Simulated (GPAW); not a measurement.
**As K-edge XANES of GaAs (F-43m)**

How does the As K edge of GaAs (F-43m) move when the bonds are compressed or stretched?

Calculated with GPAW 26.7.0; X-ray absorption from dipole matrix elements to empty bands, plane-wave PAW LDA.

### 1. The starting structure

The structure is cubic, space group F-43m (No. 216). The conventional cell has a = 5.654 Å, b = 5.654 Å, c = 5.654 Å, α = 90.00°, β = 90.00°, γ = 90.00°. As has 4 Ga at 2.45 Å nearest. Nearest to Ga lie 4 As at 2.45 Å. Farther neighbours are not listed.

As a file:

```cif
data_structure
_symmetry_space_group_name_H-M 'F-43m'
_symmetry_Int_Tables_number 216
_cell_length_a 5.6537
_cell_length_b 5.6537
_cell_length_c 5.6537
_cell_angle_alpha 90.000
_cell_angle_beta 90.000
_cell_angle_gamma 90.000
_cell_volume 180.72
loop_
_atom_site_label
_atom_site_type_symbol
_atom_site_symmetry_multiplicity
_atom_site_Wyckoff_symbol
_atom_site_fract_x
_atom_site_fract_y
_atom_site_fract_z
_atom_site_occupancy
As1 As 4 c 0.25000 0.25000 0.25000 1
Ga1 Ga 4 a 0.00000 0.00000 0.00000 1
```

### 2. The field without a hole

A plain self-consistent run shows whether there is a gap, which decides the set-up of the core-hole run.

Contents of scf.py:

```python
import numpy as np
from ase import Atoms
from ase.parallel import parprint, paropen
from gpaw import GPAW, PW, FermiDirac, Mixer, MixerDif, setup_paths
from gpaw.test import gen
setup_paths.insert(0, '.')
gen('As', name='nch1s', xcname='LDA', corehole=(1, 0, 0), write_xml=True)
from gpaw.mpi import world
world.barrier()

atoms = Atoms('AsGa',
    cell=[[0, 2.82685, 2.82685],
     [2.82685, 0, 2.82685],
     [2.82685, 2.82685, 0]],
    scaled_positions=[[0.75, 0.75, 0.75],
     [0, 0, 0]],
    pbc=True)
atoms.calc = calc = GPAW(legacy_gpaw=True, mode=PW(430, force_complex_dtype=True), xc='LDA', setups={0: 'nch1s'},
    kpts={'size': (8, 8, 8), 'gamma': True}, occupations=FermiDirac(0.05),
    charge=0, mixer=Mixer(0.1, 5, 50), maxiter=150,
    convergence={'density': 0.0001, 'eigenstates': 1e-6}, txt='scf.txt')
energy = atoms.get_potential_energy() + calc.get_reference_energy()
ef = calc.get_fermi_level()
out = dict(energy=energy, fermi=ef, forces=atoms.get_forces().tolist())
parprint(f'all-electron energy {energy:.4f} eV, Fermi level {ef:.4f} eV')
ev = np.array([[calc.get_eigenvalues(k, s) for k in range(len(calc.get_ibz_k_points()))] for s in range(calc.get_number_of_spins())])
out['homo'], out['lumo'], out['counts'] = ev[ev < ef].max(), ev[ev > ef].min(), sorted(set((ev < ef).sum((0, 2)).tolist()))
out['filled'] = (ev[:, 0] < ef).sum(1).tolist()
import json
with paropen('out.json', 'w') as f:
    json.dump(out, f)
```

The run is started by

```
$ OMP_NUM_THREADS=1 mpirun -n 4 gpaw python scf.py
```

Numbers of over 12 decimals in the logs are rounded to 6 here.

Output:

```text
Input parameters:
  convergence: {density: 0.0001,
                eigenstates: 1e-06}
  kpts: {gamma: True,
         size: (8, 8, 8)}
  maxiter: 150
  mixer: {backend: pulay,
          beta: 0.1,
          method: separate,
          nmaxold: 5,
          weight: 50}
  mode: {ecut: 430.0,
         force_complex_dtype: True,
         name: pw}
  occupations: {fixmagmom: False,
                name: fermi-dirac,
                width: 0.05}
  setups: {0: nch1s}

Initialize ...

[... PAW data sets ...]

Reference energy: -114227.963918  # eV

Spin-paired calculation

[... convergence settings ...]
Symmetries present (total): 24
  [... symmetry matrices ...]

512 k-points: 8 x 8 x 8 Monkhorst-Pack grid + [1/16,1/16,1/16]
29 k-points in the irreducible part of the Brillouin zone
       k-points in crystal coordinates                weights
   0:     0.00000000    0.00000000    0.00000000          1/512
   1:     0.12500000    0.12500000    0.00000000          6/512
   2:     0.12500000    0.12500000    0.12500000          8/512
   3:     0.25000000    0.12500000    0.12500000         12/512
   4:     0.25000000    0.25000000    0.00000000          6/512
   5:     0.25000000    0.25000000    0.12500000         24/512
   6:     0.25000000    0.25000000    0.25000000          8/512
   7:     0.37500000    0.25000000   -0.37500000         24/512
   8:     0.37500000    0.25000000    0.12500000         24/512
   9:     0.37500000    0.25000000    0.25000000         24/512
          ...
  28:     0.50000000    0.50000000    0.50000000          4/512

Wave functions: Plane wave expansion
  Cutoff energy: 430.000 eV
  Number of coefficients (min, max): 902, 941
  Pulay-stress correction: 0.000000 eV/Ang^3 (de/decut=0.000000)
  Using FFTW library
  Wavefunction extrapolation:
    Improved wavefunction reuse through dual PAW basis

Occupation numbers: Fermi-Dirac:
  width: 0.0500  # eV

Eigensolver
   Davidson(niter=2)

Densities:
  Coarse grid: 20*20*20 grid
  Fine grid: 40*40*40 grid
  Total Charge: 0.000000

Density mixing:
  Method: separate
  Backend: pulay
  Linear mixing parameter: 0.1
  old densities: 5
  Width of damping distribution: 1.1
  Damping of long wavelength oscillations: 50

[... Hamiltonian set-up ...]
Number of atoms: 2
Number of atomic orbitals: 8
Number of bands in calculation: 8
Number of valence electrons: 8
Bands to converge: occupied

... initialized

Initializing position-dependent things.

Density initialized from atomic densities
Creating initial wave functions:
  8 bands from LCAO basis set

                    As

       Ga

Atomic positions and initial magnetic moments

Positions:
   0 As     4.240275    4.240275    4.240275    ( 0.0000,  0.0000,  0.0000)
   1 Ga     0.000000    0.000000    0.000000    ( 0.0000,  0.0000,  0.0000)

Unit cell:
           periodic     x           y           z      points  spacing
  1. axis:    yes    0.000000    2.826850    2.826850    20     0.1632
  2. axis:    yes    2.826850    0.000000    2.826850    20     0.1632
  3. axis:    yes    2.826850    2.826850    0.000000    20     0.1632

  Lengths:   3.997770   3.997770   3.997770
  Angles:   60.000000  60.000000  60.000000

Effective grid spacing dv^(1/3) = 0.1781

iter:   1    -9.745085
iter:   2    -9.704503   -2.71  -0.87
iter:   3    -9.625829   -1.96  -0.92
iter:   4    -9.616654   -3.82  -1.43
iter:   5    -9.609801   -2.91  -1.52
iter:   6    -9.609336   -4.95  -2.08
iter:   7    -9.608997c  -4.50  -2.28
iter:   8    -9.608940c  -5.15  -2.73
iter:   9    -9.608938c  -6.80c -3.38
iter:  10    -9.608937c  -6.42c -3.50
iter:  11    -9.608937c  -7.17c -3.65
iter:  12    -9.608936c  -8.19c -4.18c

Converged after 12 iterations.

Dipole moment: (3.426512, 3.426512, 3.426512) |e|*Ang

Energy contributions relative to reference atoms: (reference = -114227.963918)

Kinetic:        +26.379234
Potential:      -23.557191
External:        +0.000000
XC:             -12.450625
Entropy (-ST):   -0.000086
Local:           +0.019690
SIC:             +0.000000
--------------------------
Free energy:     -9.608980
Extrapolated:    -9.608936

Showing only first 2 kpts
 Kpt  Band  Eigenvalues  Occupancy
  0     2      4.61060    1.97108
  0     3      4.61060    1.97108
  0     4      4.97316    0.09222
  0     5      8.33523    0.00000

  1     2      3.94912    2.00000
  1     3      3.94912    2.00000
  1     4      6.89674    0.00000
  1     5      7.65049    0.00000

Fermi level: 4.82169

Gap: 0.363 eV
Transition (v -> c):
  (s=0, k=0, n=3, [0.00, 0.00, 0.00]) -> (s=0, k=0, n=4, [0.00, 0.00, 0.00])
No difference between direct/indirect transitions

Forces in eV/Ang:
  0 As   -0.00000   -0.00000   -0.00000
  1 Ga   -0.00000    0.00000   -0.00000
Scalar-relativistic atomic LDA calculation for As (Arsenic, Z=33)
Core hole in 1s state (1s occupation: 2.0)
600 radial gridpoints.
|------------------------------------------------|
|------------------------------------------------|
[... the atom generator's iteration count ...]

Energy contributions:
-------------------------
Kinetic:    +2298.810624
XC:           -80.495842
Potential:  -4475.454781
-------------------------
Total:      -2257.139999

state      eigenvalue         ekin         rmax
-----------------------------------------------
1s^2.0 :  -429.649646   549.714764        0.030
2s^2.0 :   -54.524652   106.313752        0.170
2p^6.0 :   -47.885737   103.662753        0.136
3s^2.0 :    -6.960589    24.669262        0.522
3p^6.0 :    -4.903404    22.221985        0.521
3d^10.0:    -1.502997    17.049353        0.475
4s^2.0 :    -0.539904     3.098002        1.606
4p^3.0 :    -0.196323     1.805704        1.971
-----------------------------------------------
(units: Bohr and Hartree)

Generating PAW setup
Kinetic energy of the core from tauc = 2313.918695
Cutoffs:
rc(s)=2.000
rc(p)=2.000
rc(d)=2.000
rc(vbar)=1.800
rc(comp)=2.000
rc(nct)=2.000

Kinetic energy of the core states: 2287.197508
Charge: 0.0
Core electrons: 28.0
Valence electrons: 5.0
Pseudo-core charge: 1.220635
Shape function alpha=2.500
Pseudo-electron charge 6.693983
state    eigenvalue         norm
--------------------------------
4s(2) :    -0.539904     1.201804
*s    :     0.460096
4p(3) :    -0.196323     1.023247
*p    :     0.803677
*d    :     0.000000
--------------------------------

Diagonalizing with gridspacing h=0.050

state   all-electron     PAW
-------------------------------
4s:      -0.539904    -0.540221
4p:      -0.196323    -0.196570
*d:                    0.036990
*f:                    0.071517
-------------------------------
all-electron energy -114237.5729 eV, Fermi level 4.8217 eV
```

The job ended after 4.2 s (4 MPI ranks of Arm Neoverse V1, shared host; peak memory 0.16 GiB; 16 s of CPU time).

The mesh shows a gap of 0.36 eV, so the hole is first treated in a charged cell, without the excited electron.

### 3. Supercell without a hole, the energy reference

The photon energy needs a difference of total energies, so the cell and mesh of the coming hole run are first run without a hole.

scf.py, as its differences from that of step 2:

```diff
@@ -10,11 +10,17 @@
 
-atoms = Atoms('AsGa',
-    cell=[[0, 2.82685, 2.82685],
-     [2.82685, 0, 2.82685],
-     [2.82685, 2.82685, 0]],
+atoms = Atoms('As4Ga4',
+    cell=[[0, 0, 5.6537],
+     [5.6537, 0, 0],
+     [0, 5.6537, 0]],
     scaled_positions=[[0.75, 0.75, 0.75],
-     [0, 0, 0]],
+     [0.75, 0.25, 0.25],
+     [0.25, 0.25, 0.75],
+     [0.25, 0.75, 0.25],
+     [0, 0, 0],
+     [0, 0.5, 0.5],
+     [0.5, 0.5, 0],
+     [0.5, 0, 0.5]],
     pbc=True)
 atoms.calc = calc = GPAW(legacy_gpaw=True, mode=PW(430, force_complex_dtype=True), xc='LDA', setups={0: 'nch1s'},
-    kpts={'size': (8, 8, 8), 'gamma': True}, occupations=FermiDirac(0.05),
+    kpts={'size': (3, 3, 3), 'gamma': True}, occupations=FermiDirac(0.02),
     charge=0, mixer=Mixer(0.1, 5, 50), maxiter=150,
```

Output:

```text
Input parameters:
  convergence: {density: 0.0001,
                eigenstates: 1e-06}
  kpts: {gamma: True,
         size: (3, 3, 3)}
  maxiter: 150
  mixer: {backend: pulay,
          beta: 0.1,
          method: separate,
          nmaxold: 5,
          weight: 50}
  mode: {ecut: 430.0,
         force_complex_dtype: True,
         name: pw}
  occupations: {fixmagmom: False,
                name: fermi-dirac,
[...]
4s(2) :    -0.539904     1.201804
*s    :     0.460096
4p(3) :    -0.196323     1.023247
*p    :     0.803677
*d    :     0.000000
--------------------------------

Diagonalizing with gridspacing h=0.050

state   all-electron     PAW
-------------------------------
4s:      -0.539904    -0.540221
4p:      -0.196323    -0.196570
*d:                    0.036990
*f:                    0.071517
-------------------------------
all-electron energy -456950.1802 eV, Fermi level 4.8105 eV
[key lines of the parts left out:]
Converged after 13 iterations.
Dipole moment: (0.000007, 0.000007, 0.000007) |e|*Ang
Free energy:    -38.324525
Fermi level: 4.81055
```

Elapsed: 6.3 s, on 4 MPI ranks; peak memory 0.19 GiB; 25 s of CPU time.

Reference energy: -456950.180 eV with the cores included.

(Part 1 of 3 ends here.)

[Banner, clock and machine lines of the logs are left out without a mark of their own.]

[Logs are printed without paths, hosts, clocks, repeated set-up lines and the standing remarks that a program may print on its own settings, such as how far it seeks lower states.]

[Hosts, paths, dates, database ids (printed as entryN), source tags and the programs' standing remarks are cut or masked in the printed files.]

[Lists of maxima count a maximum above −3 eV only where it reaches 4 % of the highest in the window and stands out from its surroundings by 2 % of it (1.5 % where it reaches 55 %); shoulders and weaker maxima are passed over, and of the rest the first, up to two pre-edge ones and the few strongest are named.]
